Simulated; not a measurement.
Records of electronic-structure calculations.

### Blue phosphorene bilayer (AA) in a perpendicular field

The cell holds 4 atoms: 4 P. Cell: a = 3.221 Å, b = 3.221 Å, c = 23.609 Å, α = 90.0°, β = 90.0°, γ = 120.0°. Regions: layer 1: blue phosphorene, 2 atoms (2 P); layer 2: blue phosphorene, 2 atoms (2 P). Vacuum lies along c.

```
method                                     : plane-wave DFT, LDA, built-in PAW (and 1 further level or step)
program                                    : unnamed code
settings of one run                        : cutoff 420 eV, 18×18×1 k-mesh, smearing width 0.05 eV, 2 layers, stack blue phosphorene bilayer (AA), PAW set soft 2
cost                                       : 8 runs, 3.5 min in all on 2 threads of Arm Neoverse N1, shared host (the runs of this entry)
notes                                      : The program’s warnings: xc potential rough in thin density. Semilocal functionals give gaps that are too small, and excitons are not included.
gap without field                          : 0.794 eV
ionisation energy, upper face              : 5.71 eV
electron affinity, upper face              : 4.91 eV
equivalent conductor thickness, atoms held : 7.62 Å
```

The induced dipole equals that of a perfect conductor 7.62 Å thick, while the outer atoms lie 5.61 Å apart; an out-of-plane ε follows only once a thickness t is chosen, by 1 − 1/ε = 7.62 Å / t. The gap goes from 0.79 eV to 0.76 eV at 0.5 V/Å.

[Logs are printed without paths, hosts, clocks, repeated set-up lines and the standing remarks that a program may print on its own settings, such as how far it seeks lower states.]

[Hosts, paths, dates, database ids (printed as entryN), source tags and the programs' standing remarks are cut or masked in the printed files.]

[Maps of the electrostatic potential energy from the program leave out the sawtooth potential of an applied field or a dipole correction, so their vacuum need not be flat; planar profiles and work functions include it.]
